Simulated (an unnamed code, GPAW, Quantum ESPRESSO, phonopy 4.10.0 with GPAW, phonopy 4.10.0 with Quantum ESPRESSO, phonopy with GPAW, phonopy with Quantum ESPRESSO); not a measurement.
# NbSi3 (Pm-3m): what a setting does to phonons from forces

Which setting is enough for the force constants of NbSi3 (Pm-3m)?

Main program and level: Quantum ESPRESSO 7.5; DFT LDA, scalar-relativistic, plane waves, JTH PAW pseudopotentials (first level).

Most raw output is cut from this account.

The structure was built from a prototype and need not be the compound's stable phase.

## (1) The starting structure

It takes space group Pm-3m (No. 221, cubic). The conventional cell has a = 3.925 Å, b = 3.925 Å, c = 3.925 Å, α = 90.00°, β = 90.00°, γ = 90.00°. Nb has 12 Si at 2.78 Å nearest. Nearest to Si lie 4 Nb at 2.78 Å and 8 Si at 2.78 Å. Farther neighbours are not listed.

## (2) A first look

A cheap run with smearing and empty bands tells whether the crystal has a gap, which sets the smearing width and the k meshes later on.

This step: DFT PBEsol, scalar-relativistic, plane waves, PAW; PAW set soft_1 (unnamed code).

input.yaml

```yaml
crystal:
  lattice:
    - [3.92527957, 0.0, 0.0]
    - [0.0, 3.92527957, 0.0]
    - [0.0, 0.0, 3.92527957]
  atoms:
    - { symbol: Nb, position: [0.0, 0.0, 0.0] }
    - { symbol: Si, position: [0.0, 0.5, 0.5] }
    - { symbol: Si, position: [0.5, 0.0, 0.5] }
    - { symbol: Si, position: [0.5, 0.5, 0.0] }
kpoints:
  mp_grid: { grid: [6, 6, 6] }
hamiltonian:
  xc: pbesol
  pseudopotentials: { kind: paw, paw: { folder: soft_1 }, xc_functional: pbe }
scf:
  occupations: { method: gaussian, width: 0.1 }
output:
  forces: true
  stress: true
  eigenvalues: true
```

Launch:

```
dft run input.yaml --threads 4 --pin off --max-ram 9216MiB --backend cpu --events-out ev --progress --plain --runs-dir out
```

Elapsed: 0.26 s, on 4 threads of AMD EPYC 9B45 (Zen 5), shared host; peak memory 0.37 GiB; 0.67 s of CPU time.

Worked out from the results:

| Property | Result |
| --- | --- |
| pressure | -7.316 GPa |
| volume per atom | 15.12 Å³ |
| gap on the k-mesh | 0 eV |

No gap opens on this mesh, so smearing is kept; the start stands at -7.3 GPa.

## (3) The level's own cell, Quantum ESPRESSO LDA

A level has its own equilibrium cell, which is sought here; levels that aren't relaxed below take the first one's cell. Plane waves with JTH PAW potentials: the basis doesn't move with the atoms and converges with the cutoff.

This step: DFT LDA, scalar-relativistic, plane waves, JTH PAW pseudopotentials (Quantum ESPRESSO 7.5).

relax.py

```python
import os
import numpy as np
from ase.io import read, write
from ase.calculators.espresso import Espresso, EspressoProfile
from ase.constraints import FixSymmetry
from ase.optimize import BFGS
from ase.filters import FrechetCellFilter

def calculator(label):
    return Espresso(profile=EspressoProfile(command='mpirun -n 4 pw.x -nk 4', pseudo_dir=os.path.abspath('pseudo')), directory=label,
                    pseudopotentials={'Nb': 'Nb.upf', 'Si': 'Si.upf'}, kpts=(12, 12, 12),
                    input_data=dict(ecutwfc=54.0, ecutrho=270.0, occupations='smearing', smearing='fd', degauss=0.00735, conv_thr=1e-10,
                                    mixing_beta=0.7, electron_maxstep=200, tprnfor=True, tstress=True))

atoms = read('POSCAR')
atoms.set_constraint(FixSymmetry(atoms, symprec=1e-3))
atoms.calc = calculator('relax')
opt = BFGS(FrechetCellFilter(atoms), trajectory='relax.traj')
if not opt.run(fmax=0.002, steps=80):
    raise RuntimeError('relaxation not converged')
print('cell', atoms.cell.cellpar().round(4), 'volume per atom', round(atoms.get_volume() / len(atoms), 4))
```

POSCAR

```
Nb Si
 1.0000000000000000
     3.9252795699999998    0.0000000000000000    0.0000000000000000
     0.0000000000000000    3.9252795699999998    0.0000000000000000
     0.0000000000000000    0.0000000000000000    3.9252795699999998
 Nb  Si 
   1   3
Direct
  0.0000000000000000  0.0000000000000000  0.0000000000000000
  0.0000000000000000  0.4999999999999999  0.4999999999999999
  0.4999999999999999  0.0000000000000000  0.4999999999999999
  0.4999999999999999  0.4999999999999999  0.0000000000000000
```

Launch:

```
python relax.py
```

Step by step:

```csv
step,energy less that of the first step (eV),volume (Å³)
1,0.0000,60.48
2,-0.0298,59.93
3,-0.1264,55.91
4,-0.1275,56.30
5,-0.1275,56.27
```

```csv
"conventional cell, symmetrised",before,after,change
a (Å),3.925,3.832,-2.4 %
b (Å),3.925,3.832,-2.4 %
c (Å),3.925,3.832,-2.4 %
volume (Å³/atom),15.12,14.07,-7.0 %
```

Final coordinates:

```
Nb Si
1.0
     3.83208    0.00000    0.00000
     0.00000    3.83208    0.00000
     0.00000    0.00000    3.83208
Nb Si
1 3
Direct
  0.00000 0.00000 0.00000
  0.00000 0.50000 0.50000
  0.50000 0.00000 0.50000
  0.50000 0.50000 0.00000
```

Numbers from this step:

| Item | Value |
| --- | --- |
| volume per atom | 14.07 Å³ |

The cutoff is raised for this step, since the stress converges more slowly than the forces and a low one would shrink the cell.

## (4) Displaced cells, Quantum ESPRESSO LDA (own cell)

At the zone centre all cells move alike, so single atoms of the unit cell are moved, by 0.02 Å along the few directions that symmetry leaves unlike. A plane-wave run of another program serves as the yardstick of the series.

forces.py

```python
import os
import numpy as np
from ase.io import read, write
from ase.calculators.espresso import Espresso, EspressoProfile
from glob import glob

def calculator(label):
    return Espresso(profile=EspressoProfile(command='mpirun -n 4 pw.x -nk 4', pseudo_dir=os.path.abspath('pseudo')), directory=label,
                    pseudopotentials={'Nb': 'Nb.upf', 'Si': 'Si.upf'}, kpts=(12, 12, 12),
                    input_data=dict(ecutwfc=40.0, ecutrho=200.0, occupations='smearing', smearing='fd', degauss=0.00735, conv_thr=1e-10,
                                    mixing_beta=0.7, electron_maxstep=200, tprnfor=True, tstress=False))

forces = []
for name in sorted(glob('POSCAR-*')):
    atoms = read(name, format='vasp')
    atoms.calc = calculator(name.replace('POSCAR', 'disp'))
    forces.append(atoms.get_forces())
    print(name, 'energy', round(atoms.get_potential_energy(), 6), 'eV  largest force', round(float(abs(forces[-1]).max()), 5), 'eV/A', flush=True)
np.save('forces.npy', np.array(forces))
```

POSCAR

```
Nb Si
 1.0000000000000000
     3.8320753999999990    0.0000000000000000    0.0000000000000000
     0.0000000000000000    3.8320753999999990    0.0000000000000000
     0.0000000000000000    0.0000000000000000    3.8320753999999990
 Nb  Si 
   1   3
Direct
  0.0000000000000000  0.0000000000000000  0.0000000000000000
  0.0000000000000000  0.5000000000000000  0.5000000000000000
  0.5000000000000000  0.0000000000000000  0.5000000000000000
  0.5000000000000000  0.5000000000000000  0.0000000000000000
```

displace.py

```python
import phonopy
from phonopy.interface.calculator import read_crystal_structure, write_supercells_with_displacements

cell, info = read_crystal_structure('POSCAR', interface_mode='vasp')
ph = phonopy.Phonopy(cell, supercell_matrix=[1, 1, 1], primitive_matrix='P')
ph.generate_displacements(distance=0.02)
write_supercells_with_displacements('vasp', ph.supercell, ph.supercells_with_displacements)
ph.save('phonopy_disp.yaml')
print(len(ph.supercells_with_displacements), 'displaced supercells of', len(ph.supercell), 'atoms')
```

Launch:

```
python displace.py
python forces.py
```

The largest force components lie between 0.078 and 0.091 eV/Å. The forces are taken at 40 Ry, well under the cutoff of the relaxation, so they carry a larger basis error.

## (5) From forces to phonons, Quantum ESPRESSO LDA (own cell)

Forces over shifts give the constants, symmetry fills in the rest, and the drift of the forces is removed so that the acoustic modes vanish at Γ.

phonons.py

```python
import numpy as np
import phonopy

ph = phonopy.load('phonopy_disp.yaml', produce_fc=False, is_nac=False)
f = np.load('forces.npy')
ph.forces = f - f.mean(axis=1, keepdims=True)
ph.produce_force_constants()
ph.symmetrize_force_constants()
ph.run_qpoints([[0, 0, 0]])
print('THz', np.round(ph.qpoints.frequencies[0], 3))
ph.set_irreps([0, 0, 0], degeneracy_tolerance=0.05)
ph.show_irreps()
```

Launch:

```
python phonons.py
```

Worked out from the results:

| Quantity | Value |
| --- | --- |
| highest optical zone-centre mode (no LO-TO term) | 270.2 cm⁻¹ |
| lowest optical zone-centre mode | -78.92 cm⁻¹ |

No LO-TO term; unit eigenvectors of the mass-weighted matrix. The modes at Γ (shares of kinetic energy by element, %) (negative means imaginary):

```csv
mode,frequency (cm⁻¹),symmetry,Nb %,Si %
1,-78.9,T1u,27,73
2,-78.9,T1u,27,73
3,-78.9,T1u,27,73
4,0.0,T1u,52,48
5,0.0,T1u,52,48
6,0.0,T1u,52,48
7,240.3,T2u,0,100
8,240.3,T2u,0,100
9,240.3,T2u,0,100
10,270.2,T1u,21,79
11,270.2,T1u,21,79
12,270.2,T1u,21,79
```

Displacements in mode 2 (-78.9 cm⁻¹), the largest set to 1:
```
Nb1  0.00  0.03 -0.34
Si2  0.00  0.00  0.05
Si3  0.00 -0.09  0.05
Si4  0.00  0.00  1.00
```

Displacements in mode 7 (240.3 cm⁻¹), the largest set to 1:
```
Nb1  0.00  0.00  0.00
Si2  0.00 -0.11  1.00
Si3  0.31  0.00 -1.00
Si4 -0.31  0.11  0.00
```

The lowest optical mode at Γ is imaginary, 79i cm⁻¹.

## (6) Forces on displaced atoms, smearing 0.1 eV

Smearing blurs the Fermi surface: a wide one hides anomalies, a narrow one needs more k-points. Plane waves don't move with the atoms and converge with the cutoff; the PAW setups add fixed atomic parts.

This step: DFT LDA, scalar-relativistic, plane waves, GPAW PAW setups (GPAW 26.7.0).

forces.py

```python
import os
import numpy as np
from ase.io import read, write
from gpaw import GPAW, PW, FermiDirac
from glob import glob
from ase.parallel import parprint, world

def calculator(label):
    return GPAW(mode=PW(500), xc='LDA', kpts={'size': (12, 12, 12), 'gamma': True}, occupations=FermiDirac(0.1),
                convergence={'forces': 1e-4, 'density': 1e-7}, maxiter=200, txt=label + '.txt')

forces = []
for name in sorted(glob('POSCAR-*')):
    atoms = read(name, format='vasp')
    atoms.calc = calculator(name.replace('POSCAR', 'disp'))
    forces.append(atoms.get_forces())
    parprint(name, 'energy', round(atoms.get_potential_energy(), 6), 'eV  largest force', round(float(abs(forces[-1]).max()), 5), 'eV/A', flush=True)
if world.rank == 0:
    np.save('forces.npy', np.array(forces))
```

POSCAR is that of step 4.

displace.py is that of step 4.

Launch:

```
python displace.py
mpirun -n 4 gpaw python forces.py
```

The largest force components lie between 0.078 and 0.090 eV/Å.

## (7) From forces to phonons, smearing 0.1 eV

phonons.py is that of step 5.

Launch:

```
python phonons.py
```

The highest optical mode goes from 270.2 cm⁻¹ in the first run to 271.1 cm⁻¹ in the same cell.

## (8) Side by side: Quantum ESPRESSO LDA JTH PAW 40 (own cell) and GPAW LDA 500, width 0.1 eV

Modes are matched by rank at each shared wavevector, so modes of unlike symmetry can be paired where their order differs.

Worked out from the results:

```yaml
root_mean_square_difference: 1.97 cm⁻¹
largest_difference: 2.92 cm⁻¹
```

Mode numbers are those of the first run; the acoustic modes at Γ are left out. Frequencies side by side, by row:

```csv
q (reciprocal lattice),mode,Quantum ESPRESSO LDA JTH PAW 40 (own cell) (cm⁻¹),"GPAW LDA 500, width 0.1 eV (cm⁻¹)"
0 0 0,1,-78.92,-76
0 0 0,2,-78.92,-76
0 0 0,3,-78.92,-76
0 0 0,7,240.3,238.8
0 0 0,8,240.3,238.8
0 0 0,9,240.3,238.8
0 0 0,10,270.2,271.1
0 0 0,11,270.2,271.1
0 0 0,12,270.2,271.1
```

The largest difference on the solved modes is 2.9 cm⁻¹, 1.1 % of the first level's highest frequency.

## (9) Forces on displaced atoms, smearing 0.02 eV

forces.py, as its differences from that of step 6:

```diff
@@ -8,3 +8,3 @@
 def calculator(label):
-    return GPAW(mode=PW(500), xc='LDA', kpts={'size': (12, 12, 12), 'gamma': True}, occupations=FermiDirac(0.1),
+    return GPAW(mode=PW(500), xc='LDA', kpts={'size': (12, 12, 12), 'gamma': True}, occupations=FermiDirac(0.02),
                 convergence={'forces': 1e-4, 'density': 1e-7}, maxiter=200, txt=label + '.txt')
```

POSCAR is that of step 6.

displace.py is that of step 6.

Launch:

```
python displace.py
mpirun -n 4 gpaw python forces.py
```

The largest force components lie between 0.078 and 0.092 eV/Å.

## (10) Force constants by phonopy, smearing 0.02 eV

phonons.py is that of step 7.

Launch:

```
python phonons.py
```

The highest optical mode goes from 270 cm⁻¹ in the first run to 273 cm⁻¹ in the same cell.

## (11) The two compared: Quantum ESPRESSO LDA JTH PAW 40 (own cell) and GPAW LDA 500, width 0.02 eV

Numbers from this step:

| Item | Value |
| --- | --- |
| root-mean-square difference | 4.42 cm⁻¹ |
| largest difference | 6.54 cm⁻¹ |

Optical modes, paired by symmetry label. Frequencies side by side, by row:

```csv
q (reciprocal lattice),mode,Quantum ESPRESSO LDA JTH PAW 40 (own cell) (cm⁻¹),"GPAW LDA 500, width 0.02 eV (cm⁻¹)"
0 0 0,1,-78.92,-72.38
0 0 0,2,-78.92,-72.38
0 0 0,3,-78.92,-72.38
0 0 0,7,240.3,237.8
0 0 0,8,240.3,237.8
0 0 0,9,240.3,237.8
0 0 0,10,270.2,273.4
0 0 0,11,270.2,273.4
0 0 0,12,270.2,273.4
```

The largest difference on the solved modes is 6.5 cm⁻¹, 2.4 % of the first level's highest frequency, on a mode that goes from 79i to 72i cm⁻¹.

## (12) Forces on displaced atoms, smearing 0.05 eV

forces.py, as its differences from that of step 9:

```diff
@@ -8,3 +8,3 @@
 def calculator(label):
-    return GPAW(mode=PW(500), xc='LDA', kpts={'size': (12, 12, 12), 'gamma': True}, occupations=FermiDirac(0.02),
+    return GPAW(mode=PW(500), xc='LDA', kpts={'size': (12, 12, 12), 'gamma': True}, occupations=FermiDirac(0.05),
                 convergence={'forces': 1e-4, 'density': 1e-7}, maxiter=200, txt=label + '.txt')
```

POSCAR is that of step 9.

displace.py is that of step 9.

Launch:

```
python displace.py
mpirun -n 4 gpaw python forces.py
```

The largest force components lie between 0.078 and 0.091 eV/Å.

## (13) From forces to phonons, smearing 0.05 eV

phonons.py is that of step 10.

Launch:

```
python phonons.py
```

The highest optical mode goes from 270.2 cm⁻¹ in the first run to 272.2 cm⁻¹ in the same cell.

## (14) The two compared: Quantum ESPRESSO LDA JTH PAW 40 (own cell) and GPAW LDA 500, width 0.05 eV

Worked out from the results:

```yaml
root_mean_square_difference: 3.17 cm⁻¹
largest_difference: 4.98 cm⁻¹
```

Optical modes, paired by symmetry label. Frequencies side by side, by row:

```csv
q (reciprocal lattice),mode,Quantum ESPRESSO LDA JTH PAW 40 (own cell) (cm⁻¹),"GPAW LDA 500, width 0.05 eV (cm⁻¹)"
0 0 0,1,-78.92,-73.94
0 0 0,2,-78.92,-73.94
0 0 0,3,-78.92,-73.94
0 0 0,7,240.3,239.2
0 0 0,8,240.3,239.2
0 0 0,9,240.3,239.2
0 0 0,10,270.2,272.2
0 0 0,11,270.2,272.2
0 0 0,12,270.2,272.2
```

The largest difference on the solved modes is 5.0 cm⁻¹, 1.8 % of the first level's highest frequency, on a mode that goes from 79i to 74i cm⁻¹.

## (15) Forces on displaced atoms, smearing 0.2 eV

forces.py, as its differences from that of step 12:

```diff
@@ -8,3 +8,3 @@
 def calculator(label):
-    return GPAW(mode=PW(500), xc='LDA', kpts={'size': (12, 12, 12), 'gamma': True}, occupations=FermiDirac(0.05),
+    return GPAW(mode=PW(500), xc='LDA', kpts={'size': (12, 12, 12), 'gamma': True}, occupations=FermiDirac(0.2),
                 convergence={'forces': 1e-4, 'density': 1e-7}, maxiter=200, txt=label + '.txt')
```

POSCAR is that of step 12.

displace.py is that of step 12.

Launch:

```
python displace.py
mpirun -n 4 gpaw python forces.py
```

The largest force components lie between 0.077 and 0.089 eV/Å.

## (16) From forces to phonons, smearing 0.2 eV

phonons.py is that of step 13.

Launch:

```
python phonons.py
```

The highest optical mode goes from 270.2 cm⁻¹ in the first run to 269.8 cm⁻¹ in the same cell.

## (17) The two compared: Quantum ESPRESSO LDA JTH PAW 40 (own cell) and GPAW LDA 500, width 0.2 eV

Worked out from the results:

* root-mean-square difference: 3.82 cm⁻¹
* largest difference: 4.93 cm⁻¹

Optical modes, paired by symmetry label. Frequencies side by side, by row:

```csv
q (reciprocal lattice),mode,Quantum ESPRESSO LDA JTH PAW 40 (own cell) (cm⁻¹),"GPAW LDA 500, width 0.2 eV (cm⁻¹)"
0 0 0,1,-78.92,-73.99
0 0 0,2,-78.92,-73.99
0 0 0,3,-78.92,-73.99
0 0 0,7,240.3,235.9
0 0 0,8,240.3,235.9
0 0 0,9,240.3,235.9
0 0 0,10,270.2,269.8
0 0 0,11,270.2,269.8
0 0 0,12,270.2,269.8
```

The largest difference on the solved modes is 4.9 cm⁻¹, 1.8 % of the first level's highest frequency, on a mode that goes from 79i to 74i cm⁻¹.

## (18) Forces on displaced atoms, smearing 0.4 eV

forces.py, as its differences from that of step 15:

```diff
@@ -8,3 +8,3 @@
 def calculator(label):
-    return GPAW(mode=PW(500), xc='LDA', kpts={'size': (12, 12, 12), 'gamma': True}, occupations=FermiDirac(0.2),
+    return GPAW(mode=PW(500), xc='LDA', kpts={'size': (12, 12, 12), 'gamma': True}, occupations=FermiDirac(0.4),
                 convergence={'forces': 1e-4, 'density': 1e-7}, maxiter=200, txt=label + '.txt')
```

POSCAR is that of step 15.

displace.py is that of step 15.

Launch:

```
python displace.py
mpirun -n 4 gpaw python forces.py
```

The largest force components lie between 0.076 and 0.092 eV/Å.

## (19) Force constants by phonopy, smearing 0.4 eV

phonons.py is that of step 16.

Launch:

```
python phonons.py
```

The highest optical mode goes from 270.2 cm⁻¹ in the first run to 273.1 cm⁻¹ in the same cell.

## (20) Side by side: Quantum ESPRESSO LDA JTH PAW 40 (own cell) and GPAW LDA 500, width 0.4 eV

Worked out from the results:

| Property | Result |
| --- | --- |
| root-mean-square difference | 10.54 cm⁻¹ |
| largest difference | 15.79 cm⁻¹ |

Optical modes, paired by symmetry label. Frequencies side by side, by row:

```csv
q (reciprocal lattice),mode,Quantum ESPRESSO LDA JTH PAW 40 (own cell) (cm⁻¹),"GPAW LDA 500, width 0.4 eV (cm⁻¹)"
0 0 0,1,-78.92,-63.13
0 0 0,2,-78.92,-63.13
0 0 0,3,-78.92,-63.13
0 0 0,7,240.3,231.6
0 0 0,8,240.3,231.6
0 0 0,9,240.3,231.6
0 0 0,10,270.2,273.1
0 0 0,11,270.2,273.1
0 0 0,12,270.2,273.1
```

The largest difference on the solved modes is 15.8 cm⁻¹, 5.8 % of the first level's highest frequency, on a mode that goes from 79i to 63i cm⁻¹.

## (21) All levels side by side

Results are set side by side.

Optical modes at the zone centre, no LO-TO term. Levels:

```csv
level,volume (Å³/atom),highest (cm⁻¹),median (cm⁻¹),lowest optical (cm⁻¹),imaginary modes
Quantum ESPRESSO LDA JTH PAW 40 (own cell),14.07,270.2,240.3,-78.9,3
"GPAW LDA 500, width 0.1 eV",14.07,271.1,238.8,-76,3
"GPAW LDA 500, width 0.02 eV",14.07,273.4,237.8,-72.4,3
"GPAW LDA 500, width 0.05 eV",14.07,272.2,239.2,-73.9,3
"GPAW LDA 500, width 0.2 eV",14.07,269.8,235.9,-74,3
"GPAW LDA 500, width 0.4 eV",14.07,273.1,231.6,-63.1,3
```

The highest mode spans 269.8 to 273.4 cm⁻¹ over the rows.

## (22) Results

```
space group after relaxation                                                : Pm-3m
highest and lowest optical mode, Quantum ESPRESSO LDA JTH PAW 40 (own cell) : 270 and -79 cm⁻¹
highest and lowest optical mode, GPAW LDA 500, width 0.1 eV                 : 271 and -76 cm⁻¹
highest and lowest optical mode, GPAW LDA 500, width 0.02 eV                : 273 and -72 cm⁻¹
highest and lowest optical mode, GPAW LDA 500, width 0.05 eV                : 272 and -74 cm⁻¹
highest and lowest optical mode, GPAW LDA 500, width 0.2 eV                 : 270 and -74 cm⁻¹
highest and lowest optical mode, GPAW LDA 500, width 0.4 eV                 : 273 and -63 cm⁻¹
highest optical zone-centre mode (no LO-TO term) (first level)              : 270.2 cm⁻¹
```

Beside width 0.1 eV, width 0.05 eV and width 0.2 eV hold all modes within the tolerance of 3 cm⁻¹, while width 0.4 eV moves one by 12.9 cm⁻¹. Against the plane-wave reference width 0.1 eV misses by 0.73 % of its highest frequency (root mean square), an offset that the series doesn't resolve (program, basis, potentials). With Quantum ESPRESSO LDA the optical modes of NbSi3 at the zone centre run from 79i to 270 cm⁻¹, so the structure is a saddle point at this level. Every level has imaginary modes at the zone centre, so this structure is a saddle point. All members share one cell. These are harmonic frequencies at zero temperature: anharmonic shifts and linewidths and thermal expansion are left out. In a metal the frequencies hang on the k mesh and the smearing, most of all near Kohn anomalies. The runs are without spin polarisation, although the cell has an odd electron count or an open d or f shell, so a magnetic state was not tested. The unnamed code's run uses PAW files made for PBE under another functional. The structure is a hypothetical one, built on a prototype.

[Host names and launcher messages were left out of these logs when they were recorded.]

[Logs are printed without paths, hosts, clocks, repeated set-up lines and the standing remarks that a program may print on its own settings, such as how far it seeks lower states.]

[Hosts, paths, dates, database ids (printed as entryN), source tags and the programs' standing remarks are cut or masked in the printed files.]
